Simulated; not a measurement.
# Simulated STM of Rh(100)-(3x1)-I, hollow site, part 2 of 3

Aim: Tersoff-Hamann images and vacuum spectra of Rh(100)-(3x1)-I, hollow site.

Plane-wave DFT, LDA, built-in PAW (the session's first sound run).

So far, work function, upper face (eV): step 2 (relaxation) 3.98.

### Step 3. Band densities for the images

This step: plane-wave DFT, LDA, built-in PAW; Tersoff-Hamann images.

In the Tersoff-Hamann model the current follows the density of the states between the Fermi level and the bias, at the tip's place. That density is a faint tail, so the mesh is dense, empty bands are added and converged tightly, and narrow windows give the spectrum.

input.yaml reads:

```yaml
crystal:
  lattice:
    - [8.0610173055, 0.0, 0.0]
    - [0.0, 2.6870057685, 0.0]
    - [0.0, 0.0, 24.8452142084]
  atoms:
    - { symbol: Rh, position: [0.1666666667, 0.5, 0.3421182015] }
    - { symbol: Rh, position: [0.5000000017, 0.5, 0.3421182015] }
    - { symbol: Rh, position: [0.8333333317, 0.5, 0.3421182015] }
    - { symbol: Rh, position: [1.7e-09, 0.0, 0.4185916818] }
    - { symbol: Rh, position: [0.3333333317, 0.0, 0.4185916818] }
    - { symbol: Rh, position: [0.6666666667, 0.0, 0.4185916818] }
    - { symbol: Rh, position: [0.1666666667, 0.5, 0.4929339245] }
    - { symbol: Rh, position: [0.4991591357, 0.5, 0.4931137589] }
    - { symbol: Rh, position: [0.8341741976, 0.5, 0.4931137589] }
    - { symbol: Rh, position: [-0.0080510376, 0.0, 0.5673225569] }
    - { symbol: Rh, position: [0.3413843709, 0.0, 0.5673225569] }
    - { symbol: Rh, position: [0.6666666667, 0.0, 0.5646620368] }
    - { symbol: I, position: [0.1666666667, 0.5, 0.6434684291] }
kpoints:
  mp_grid: { grid: [8, 22, 1] }
hamiltonian:
  xc: lda
scf:
  occupations: { method: fermi_dirac, width: 0.05 }
  convergence: { dr2_threshold: 1.0e-09 }
  n_extra_bands: 26
efield:
  axis: 3
  dipole_correction: true
  ramp_position: 0.97
  ramp_width: 0.06
output:
  band_densities:
    - { e_range: [-0.3, 0] }
    - { e_range: [-1.0, 0] }
    - { e_range: [-2.0, 0] }
    - { e_range: [0, 0.3] }
    - { e_range: [0, 1.0] }
    - { e_range: [0, 2.0] }
    - { e_range: [-2.0, -1.8] }
    - { e_range: [-1.8, -1.6] }
    - { e_range: [-1.6, -1.4] }
    - { e_range: [-1.4, -1.2] }
    - { e_range: [-1.2, -1.0] }
    - { e_range: [-1.0, -0.8] }
    - { e_range: [-0.8, -0.6] }
    - { e_range: [-0.6, -0.4] }
    - { e_range: [-0.4, -0.2] }
    - { e_range: [-0.2, 0.0] }
    - { e_range: [0.0, 0.2] }
    - { e_range: [0.2, 0.4] }
    - { e_range: [0.4, 0.6] }
    - { e_range: [0.6, 0.8] }
    - { e_range: [0.8, 1.0] }
    - { e_range: [1.0, 1.2] }
    - { e_range: [1.2, 1.4] }
    - { e_range: [1.4, 1.6] }
    - { e_range: [1.6, 1.8] }
    - { e_range: [1.8, 2.0] }
  band_residual_tolerance: 0.0001
  dos: { projected: true, e_range: [-5, 4] }
  write_potential: true
  write_density: true
  volumetric_format: npy
```

Command:

```console
dft run input.yaml --threads 4 --pin off --max-ram 6144MiB --backend cpu --events-out ev --progress --plain --runs-dir out
```

Numbers of over 12 decimals in the logs are rounded to 6 here.

What it wrote:

```text
[...]
Crystal: 13 atoms, lattice volume = 538.147 Å³
Basis set: ecut = 420 eV, 10605 PW (Γ)
Bands: 137, of which v1, the nominal top of the filled ones, is band 111 counted from 1 (110 counted from 0)
Symmetry: 4 space group operations
[...]
k-points: 60 of 176
[...]
SCF iter   1: F=—  HF=-82691.969010 eV  |F-HF|=—  |Δ(HF+E_count)|=         —  Δρ=1.20e-2  dr2=3.41e0  ethr=1.77e-3  p=0.212 e·Å  D=7.14e-2 V/Å  ΔV_dip=-1.77 eV  dr2_dipole=6.60e-1  V_vac-E_F(+/−)=3.30/5.08 eV  ⟨swp⟩=8.2  Hψ=37486  notcnv=0  defer=277
[...]
SCF iter  12: F=-82691.799697 eV  HF=-82691.799697 eV  |F-HF|=1.21e-9  |Δ(HF+E_count)|=   2.88e-9  Δρ=1.87e-7  dr2=2.97e-10  ethr=1.00e-12  p=0.181 e·Å  D=6.07e-2 V/Å  ΔV_dip=-1.51 eV  dr2_dipole=3.09e-11  V_vac-E_F(+/−)=3.96/5.47 eV  ⟨swp⟩=19.0  Hψ=35552  notcnv=0
SCF 1 converged in 12 iterations: F = -82691.799697 eV  dr2 = 2.97e-10
[...]
NSCF: frozen V_eff on 15 k-points
efield: sawtooth ramp at fractional position 0.9700 (kept from the solve that this one continues, or follows in the run), width 0.0600; the density the first Hamiltonian is built on has a dipole p = 0.181 e·Å; the dipole correction subtracts the counter field D = 6.07e-2 V/Å, which shifts the + side's vacuum level by -1.51 eV against the − side's; the planar-averaged density in the ramp window peaks in size at 7.2e-6 e/Å³
[...]
SCF converged after 12 iterations
Free energy (F): -82691.799697 eV
[...]
Internal energy: -82691.630091 eV  (E = F + TS)
E sigma→0 (E₀):  -82691.714894 eV
Entropy (-TS):   -0.169606 eV (-13.047 meV/atom)
Fermi energy:    4.375122 eV
Dipole field:    D = 0.060739 V/Å  (p = 0.180637 e·Å, saw-weighted, corrected)
Work function:   Φ+ = 3.9580 eV   Φ− = 5.4671 eV
[...]
--- Band table (eV; the first three rows and the last of 60) ---
  k-point 0: bands = [... 107 lower, 4.0361, 4.0685, 4.2071, 4.2389, 4.4017, 4.4286, 4.4707, 4.4825, ... 22 higher]
  k-point 1: bands = [... 107 lower, 3.9844, 4.0932, 4.2428, 4.2565, 4.3974, 4.4556, 4.4883, 4.6281, ... 22 higher]
  k-point 2: bands = [... 107 lower, 3.9867, 4.0563, 4.1924, 4.3357, 4.3611, 4.4017, 4.4685, 4.4902, ... 22 higher]
  k-point 59: bands = [... 107 lower, 4.7534, 4.8071, 4.9109, 4.9312, 4.9350, 5.1928, 5.2349, 5.3541, ... 22 higher]
--- Band densities, each state counted as filled ---
  window                                       electrons  max residual (eV)  cut levels
  e_range: [-0.3, 0]                            6.806818             4.4e-6           0
  e_range: [-1, 0]                             20.943182             4.4e-6           0
  e_range: [-2, 0]                             40.704545             4.4e-6           0
  e_range: [0, 0.3]                             4.943182             3.5e-5           0
  e_range: [0, 1]                              17.795455             5.0e-5           0
  e_range: [0, 2]                              21.750000             4.9e-5           0
  e_range: [-2, -1.8]                           3.693182             2.5e-6           0
  e_range: [-1.8, -1.6]                         5.011364             2.5e-6           0
  e_range: [-1.6, -1.4]                         3.977273             2.5e-6           0
  e_range: [-1.4, -1.2]                         3.340909             2.5e-6           0
  e_range: [-1.2, -1]                           3.738636             2.2e-6           0
  e_range: [-1, -0.8]                           4.136364             2.3e-6           0
  e_range: [-0.8, -0.6]                         4.125000             2.4e-6           0
  e_range: [-0.6, -0.4]                         3.545455             2.4e-6           0
  e_range: [-0.4, -0.2]                         4.215909             2.4e-6           0
  e_range: [-0.2, 0]                            4.920455             4.4e-6           0
  e_range: [0, 0.2]                             3.363636             3.2e-5           0
  e_range: [0.2, 0.4]                           4.170455             4.4e-5           0
  e_range: [0.4, 0.6]                           4.295455             5.0e-5           0
  e_range: [0.6, 0.8]                           3.965909             4.9e-5           0
  e_range: [0.8, 1]                             2.000000             3.3e-5           0
  e_range: [1, 1.2]                             0.909091             4.7e-5           0
  e_range: [1.2, 1.4]                           0.943182             3.4e-5           0
  e_range: [1.4, 1.6]                           0.943182             2.9e-5           0
  e_range: [1.6, 1.8]                           0.409091             2.3e-5           0
  e_range: [1.8, 2]                             0.750000             2.8e-5           0
```

The job ended after 8.5 min (4 threads of Arm Neoverse N1, shared host; peak memory 4.7 GiB).

Reading the cycles: dr2 is the Hartree energy of the density residual (eV), the measure of convergence; HF is the Harris–Foulkes estimate of the energy, which meets the free energy F at convergence.

Numbers from this step:

```
energy at zero smearing        : -82691.7149 eV
work function, upper face      : 3.958 eV
work function, lower face      : 5.467 eV
dipole along the normal        : 0.1806 e·Å
decay constant at -0.3 V       : 1.207 Å⁻¹
decay constant at -1 V         : 1.228 Å⁻¹
decay constant at -2 V         : 1.260 Å⁻¹
decay constant at +0.3 V       : 1.121 Å⁻¹
decay constant at +1 V         : 1.074 Å⁻¹
decay constant at +2 V         : 0.9227 Å⁻¹
step between the vacuum levels : -1.509 eV
```

Tip height over the top atom over a1 and a2. Constant current at the density 1.382e-04 e/Å^3, sample bias +1 V.

Ten even steps from '_' (1.72 Å) to '@' (3.46 Å):
```
##%%@@@@@@@@@@@@%%####++==::..______________..::==++##
%%%%@@@@@@@@@@@@%%%%##**==::..______________..::==**##
%%%%@@@@@@@@@@@@%%%%##**==--..______________..--==**##
%%%%@@@@@@@@@@@@%%%%##**==--..______________..--==**##
%%%%@@@@@@@@@@@@%%%%##**==--..______________..--==**##
%%%%@@@@@@@@@@@@%%%%##**++--..______________..--++**##
%%@@@@@@@@@@@@@@@@%%##**++--..______________..--++**##
%%@@@@@@@@@@@@@@@@%%##**++--..______________..--++**##
%%@@@@@@@@@@@@@@@@%%##**++--..______________..--++**##
%%@@@@@@@@@@@@@@@@%%##**++--..______________..--++**##
%%@@@@@@@@@@@@@@@@%%##**++--..______________..--++**##
%%%%@@@@@@@@@@@@%%%%##**++--..______________..--++**##
%%%%@@@@@@@@@@@@%%%%##**==--..______________..--==**##
%%%%@@@@@@@@@@@@%%%%##**==--..______________..--==**##
%%%%@@@@@@@@@@@@%%%%##**==--..______________..--==**##
%%%%@@@@@@@@@@@@%%%%##**==::..______________..::==**##
##%%@@@@@@@@@@@@%%####++==::..______________..::==++##
##%%@@@@@@@@@@@@%%####++==::..______________..::==++##
```
Columns: a1 from 0 to 0.963; rows upwards: a2 from 0 to 0.944.

Tip height over the top atom over a1 and a2. Constant current at the density 1.893e-06 e/Å^3, sample bias +1 V.

Ten even steps from '_' (4.12 Å) to '@' (5.33 Å):
```
%%@@@@@@@@@@@@@@@@%%##**++==--::..______..::--==++**##
%%@@@@@@@@@@@@@@@@%%##**++==--::..______..::--==++**##
%%@@@@@@@@@@@@@@@@%%##**++==--::..______..::--==++**##
%%@@@@@@@@@@@@@@@@%%##**++==--::..______..::--==++**##
%%@@@@@@@@@@@@@@@@%%##**++==--::..______..::--==++**##
%%@@@@@@@@@@@@@@@@%%##**++==--::..______..::--==++**##
%%@@@@@@@@@@@@@@@@%%##**++==--::..______..::--==++**##
%%@@@@@@@@@@@@@@@@%%##**++==--::..______..::--==++**##
%%@@@@@@@@@@@@@@@@%%##**++==--::..______..::--==++**##
%%@@@@@@@@@@@@@@@@%%##**++==--::..______..::--==++**##
%%@@@@@@@@@@@@@@@@%%##**++==--::..______..::--==++**##
%%@@@@@@@@@@@@@@@@%%##**++==--::..______..::--==++**##
%%@@@@@@@@@@@@@@@@%%##**++==--::..______..::--==++**##
%%@@@@@@@@@@@@@@@@%%##**++==--::..______..::--==++**##
%%@@@@@@@@@@@@@@@@%%##**++==--::..______..::--==++**##
%%@@@@@@@@@@@@@@@@%%##**++==--::..______..::--==++**##
%%@@@@@@@@@@@@@@@@%%##**++==--::..______..::--==++**##
%%@@@@@@@@@@@@@@@@%%##**++==--::..______..::--==++**##
```
Columns: a1 from 0 to 0.963; rows upwards: a2 from 0 to 0.944.

Tip height over the top atom over a1 and a2. Constant current at the density 1.940e-05 e/Å^3, sample bias -0.3 V.

Ten even steps from '0' (2.14 Å) to '9' (3.35 Å):
```
889999998875431000000013457
889999998876431000000013467
889999998876431000000013467
889999998876431000000013467
889999998876431000000013467
889999998876431000000013467
889999998876431000000013467
889999998876431000000013467
889999998876431000000013467
889999998876431000000013467
889999998876431000000013467
889999998876431000000013467
889999998876431000000013467
889999998876431000000013467
889999998876431000000013467
889999998876431000000013467
889999998875431000000013457
889999998875431000000013457
```
Columns: a1 from 0 to 0.963; rows upwards: a2 from 0 to 0.944.

Tip height over the top atom over a1 and a2. Constant current at the density 5.571e-07 e/Å^3, sample bias -2 V.

Values in Å, 12 rows by 16 columns, each cell a mean:
```
5.15 5.24 5.29 5.29 5.24 5.14 4.99 4.80 4.61 4.42 4.33 4.33 4.43 4.62 4.82 5.00
5.15 5.24 5.29 5.29 5.24 5.14 4.99 4.80 4.61 4.42 4.33 4.33 4.43 4.62 4.82 5.00
5.15 5.24 5.29 5.29 5.23 5.14 4.99 4.80 4.61 4.42 4.33 4.33 4.43 4.62 4.82 5.00
5.15 5.24 5.29 5.29 5.23 5.14 4.99 4.80 4.61 4.42 4.33 4.33 4.43 4.62 4.82 5.00
5.15 5.24 5.29 5.28 5.23 5.14 4.99 4.80 4.61 4.42 4.33 4.33 4.43 4.62 4.82 5.00
5.15 5.24 5.29 5.28 5.23 5.14 4.99 4.80 4.61 4.42 4.33 4.33 4.43 4.62 4.82 5.00
5.15 5.24 5.29 5.28 5.23 5.14 4.99 4.80 4.61 4.42 4.33 4.33 4.43 4.62 4.82 5.00
5.15 5.24 5.29 5.29 5.23 5.14 4.99 4.80 4.61 4.42 4.33 4.33 4.43 4.62 4.82 5.00
5.15 5.24 5.29 5.29 5.23 5.14 4.99 4.80 4.61 4.42 4.33 4.33 4.43 4.62 4.82 5.00
5.15 5.24 5.29 5.29 5.24 5.14 4.99 4.80 4.61 4.42 4.33 4.33 4.43 4.62 4.82 5.00
5.15 5.24 5.29 5.29 5.24 5.14 4.99 4.80 4.61 4.42 4.33 4.33 4.43 4.62 4.82 5.00
5.15 5.24 5.29 5.29 5.24 5.14 4.99 4.80 4.60 4.42 4.33 4.33 4.43 4.62 4.82 5.00
```
Columns: a1 from 0 to 0.963; rows upwards: a2 from 0 to 0.944.

Density over a1 and a2. Constant height 5 Å over the top atom, sample bias -1 V.

Ten even steps from '0' (1.13 × 1e-7 e/Å³) to '9' (8.05 × 1e-7 e/Å³):
```
678999987643211000000011234
678999987643211000000011234
678999987643211000000011234
678999987643211000000011234
678999987643211000000011234
678999987643211000000011234
678999987643211000000011234
678999987643211000000011234
678999987643211000000011234
678999987643211000000011234
678999987643211000000011234
678999987643211000000011234
678999987643211000000011234
678999987643211000000011234
678999987643211000000011234
678999987643211000000011234
678999987643211000000011234
678999987643211000000011234
```
Columns: a1 from 0 to 0.963; rows upwards: a2 from 0 to 0.944.

Table of local density of states 4 A over the top atom by energy, zero at the Fermi level; values in e/(Å³ eV):

| energy (eV) | mean over the cell | over I (atom 13) | over Rh (atom 10) |
| --- | --- | --- | --- |
| -1.90 | 2.5e-6 | 7.8e-6 | 3.1e-6 |
| -1.70 | 2.2e-6 | 6.7e-6 | 2.6e-6 |
| -1.50 | 2.2e-6 | 6.2e-6 | 2.8e-6 |
| -1.30 | 1.8e-6 | 5.0e-6 | 2.3e-6 |
| -1.10 | 2.4e-6 | 6.8e-6 | 3.3e-6 |
| -0.90 | 3.0e-6 | 7.0e-6 | 4.3e-6 |
| -0.70 | 3.1e-6 | 6.7e-6 | 4.3e-6 |
| -0.50 | 4.2e-6 | 1.0e-5 | 5.7e-6 |
| -0.30 | 6.9e-6 | 1.6e-5 | 9.5e-6 |
| -0.10 | 5.6e-6 | 1.0e-5 | 7.7e-6 |
| 0.10 | 9.9e-6 | 2.1e-5 | 1.4e-5 |
| 0.30 | 1.7e-5 | 4.3e-5 | 2.3e-5 |
| 0.50 | 1.1e-5 | 2.8e-5 | 1.4e-5 |
| 0.70 | 1.8e-5 | 4.0e-5 | 2.4e-5 |
| 0.90 | 2.3e-5 | 6.1e-5 | 3.0e-5 |
| 1.10 | 2.4e-5 | 5.8e-5 | 3.3e-5 |
| 1.30 | 3.5e-5 | 7.2e-5 | 4.7e-5 |
| 1.50 | 5.4e-5 | 1.2e-4 | 7.3e-5 |
| 1.70 | 3.9e-5 | 8.7e-5 | 5.2e-5 |
| 1.90 | 7.6e-5 | 1.4e-4 | 9.8e-5 |

States from -1 to 0 eV. Planar mean of the window's density against height over the top atom:

| height over the top atom (Å) | planar mean of the window's density (e/Å³) |
| --- | --- |
| 1.50 | 0.00209 |
| 1.75 | 0.00117 |
| 2.00 | 6.4e-4 |
| 2.25 | 3.5e-4 |
| 2.50 | 1.9e-4 |
| 2.75 | 1.0e-4 |
| 3.00 | 5.4e-5 |
| 3.25 | 2.9e-5 |
| 3.50 | 1.6e-5 |
| 3.75 | 8.4e-6 |
| 4.00 | 4.6e-6 |
| 4.25 | 2.5e-6 |
| 4.50 | 1.3e-6 |
| 4.75 | 7.3e-7 |
| 5.00 | 4.0e-7 |
| 5.25 | 2.2e-7 |
| 5.50 | 1.2e-7 |
| 5.75 | 6.7e-8 |
| 6.00 | 3.7e-8 |
| 6.25 | 2.1e-8 |
| 6.50 | 1.2e-8 |
| 6.75 | 6.5e-9 |
| 7.00 | 3.6e-9 |

Projected DOS per atom over height of the atomic layer and energy from the Fermi level. Layers: Rh3 Rh3 Rh3 Rh3 I from below.

Values in states/eV, 22 rows by 5 columns, each cell a mean:
```
0.15 0.19 0.17 0.24 0.21
0.17 0.20 0.21 0.23 0.44
0.20 0.26 0.19 0.23 0.14
0.22 0.22 0.20 0.24 0.15
0.25 0.24 0.22 0.26 0.39
0.26 0.22 0.21 0.24 0.12
0.43 0.25 0.26 0.36 0.29
0.91 0.89 0.86 0.90 0.40
1.66 1.90 1.98 1.42 0.43
1.95 1.44 1.34 1.45 0.41
2.31 1.31 1.19 1.87 0.32
2.28 1.26 1.17 1.72 0.35
1.79 1.31 1.18 1.84 0.26
2.41 1.31 1.17 1.89 0.29
1.95 0.91 0.76 1.62 0.37
1.81 1.09 1.09 1.85 0.25
1.82 2.24 2.40 1.78 0.30
1.19 1.41 1.68 1.42 0.43
1.18 1.21 1.20 1.12 0.47
1.48 1.47 1.09 1.14 0.38
1.27 1.60 1.40 1.48 0.55
0.85 1.70 1.42 1.03 0.76
```
Columns: height of the atomic layer (Å) from 8.5 to 16.0; rows upwards: energy from the Fermi level (eV) from -4.97 to 3.92.

Band density in the ca plane at fractional y = 0.500, with atoms of Rh and I within 0.2 Å of it.

Ten steps, logarithmic in the rise over the least value, from '0' (0.00 Å⁻³) to '9' (0.44 Å⁻³), each cell a mean:
```
12333321111112332011111000100000000000000000
24566642111124664111111000000000000000000000
35788874100147876311111000000000000000000000
35799984100157887421111000000000000000000000
24788874101135776421111100000000000000000000
23556642111124554211222110000000000000000000
12333211121111221111222210000000000000000000
12332211121111221111222210000000000000000000
23455542111123553211222110000000000000000000
24677863101135776321111100000000000000000000
35799984100157887421111000000000000000000000
35788974100157876411111000000000000000000000
24676652111135664211111000000000000000000000
23344321111112332111111000000000000000000000
12332211121001111011110011110000000000000000
23444431111113332111100123221000000000000000
24677763111135665211001222221000000000000000
35799974100157887410001212111000000000000000
35799974100157887420001212111000000000000000
24677863111135665310001222221000000000000000
23455431111123442111100123221000000000000000
12332211121001111011110012210000000000000000
```
Columns run along c (16.0 Å, from fractional 0.28 to 0.93 of the cell), rows up along a (8.1 Å). Atoms in or near the plane, at fractional coordinates: Rh at (0.34, 0.17), Rh at (0.34, 0.50), Rh at (0.34, 0.83), Rh at (0.49, 0.17), Rh at (0.49, 0.50), Rh at (0.49, 0.83), I at (0.64, 0.17).

Band density in the ca plane at fractional y = 0.500, with atoms of Rh and I within 0.2 Å of it.

Ten steps, logarithmic in the rise over the least value, from '0' (0.0 Å⁻³) to '9' (1.4 Å⁻³), each cell a mean:
```
12344321121112332112221000000000000000000000
23566642111134664211221100000000000000000000
35788874101257776411111100000000000000000000
35899985100257887521111100000000000000000000
35788864101245776421121100000000000000000000
23556542111124553212222110000000000000000000
12333211121111221112332210000000000000000000
12333211121111221112332210000000000000000000
23456531111123553212222110000000000000000000
24678863101245776311221100000000000000000000
35899985100257887521111100000000000000000000
35789974100257876421111100000000000000000000
24567652111235664211221100000000000000000000
23344321111112332112221100000000000000000000
12333211121111221011211011110000000000000000
23445421111122432111110122211000000000000000
24677753111235665311101222221000000000000000
35799974100257887420001212111000000000000000
35799984100257887420001212111000000000000000
24677763111245665311101222221000000000000000
23455431111123442111110122221000000000000000
12333211121111221011211011110000000000000000
```
Columns run along c (16.0 Å, from fractional 0.28 to 0.93 of the cell), rows up along a (8.1 Å). Atoms in or near the plane, at fractional coordinates: Rh at (0.34, 0.17), Rh at (0.34, 0.50), Rh at (0.34, 0.83), Rh at (0.49, 0.17), Rh at (0.49, 0.50), Rh at (0.49, 0.83), I at (0.64, 0.17).

Band density in the ca plane at fractional y = 0.500, with atoms of Rh and I within 0.2 Å of it.

Values in Å⁻³, 12 rows by 16 columns, each cell a mean:
```
0.1 0.3 0.1 0.0 0.1 0.2 0.0 0.1 0.0 0.0 0.0 0.0 0.0 0.0 0.0 0.0
0.3 1.7 0.7 0.0 0.4 1.0 0.2 0.0 0.0 0.0 0.0 0.0 0.0 0.0 0.0 0.0
0.2 1.2 0.5 0.0 0.2 0.7 0.1 0.0 0.0 0.0 0.0 0.0 0.0 0.0 0.0 0.0
0.1 0.2 0.1 0.1 0.0 0.1 0.0 0.1 0.0 0.0 0.0 0.0 0.0 0.0 0.0 0.0
0.1 0.3 0.1 0.0 0.1 0.2 0.0 0.1 0.0 0.0 0.0 0.0 0.0 0.0 0.0 0.0
0.3 1.7 0.7 0.0 0.3 1.0 0.2 0.0 0.0 0.0 0.0 0.0 0.0 0.0 0.0 0.0
0.2 1.2 0.5 0.0 0.2 0.7 0.1 0.0 0.0 0.0 0.0 0.0 0.0 0.0 0.0 0.0
0.1 0.2 0.1 0.0 0.0 0.1 0.0 0.1 0.0 0.0 0.0 0.0 0.0 0.0 0.0 0.0
0.1 0.3 0.1 0.0 0.1 0.2 0.0 0.0 0.0 0.1 0.0 0.0 0.0 0.0 0.0 0.0
0.3 1.7 0.7 0.0 0.3 1.0 0.2 0.0 0.0 0.0 0.0 0.0 0.0 0.0 0.0 0.0
0.2 1.2 0.5 0.0 0.2 0.6 0.1 0.0 0.0 0.0 0.0 0.0 0.0 0.0 0.0 0.0
0.1 0.2 0.1 0.1 0.0 0.1 0.0 0.0 0.0 0.0 0.0 0.0 0.0 0.0 0.0 0.0
```
Columns run along c (16.0 Å, from fractional 0.28 to 0.93 of the cell), rows up along a (8.1 Å). Atoms in or near the plane, at fractional coordinates: Rh at (0.34, 0.17), Rh at (0.34, 0.50), Rh at (0.34, 0.83), Rh at (0.49, 0.17), Rh at (0.49, 0.50), Rh at (0.49, 0.83), I at (0.64, 0.17).

By hand: a state at energy E under a flat barrier decays with κ = 0.512 √(barrier in eV) Å⁻¹. For the window at +0.3 V the mean barrier is 3.96 − (+0.15) = 3.81 eV, so κ = 1.00 Å⁻¹ for states at the zone centre; the fit gives 1.12 Å⁻¹. It is larger, as for states with momentum along the surface, which decay faster.

Over the biases and setpoints the corrugation runs from 0.79 to 1.7 Å.

(Part 2 of 3 ends here.)

[Logs are printed without paths, hosts, clocks, repeated set-up lines and the standing remarks that a program may print on its own settings, such as how far it seeks lower states.]

[Hosts, paths, dates, database ids (printed as entryN), source tags and the programs' standing remarks are cut or masked in the printed files.]
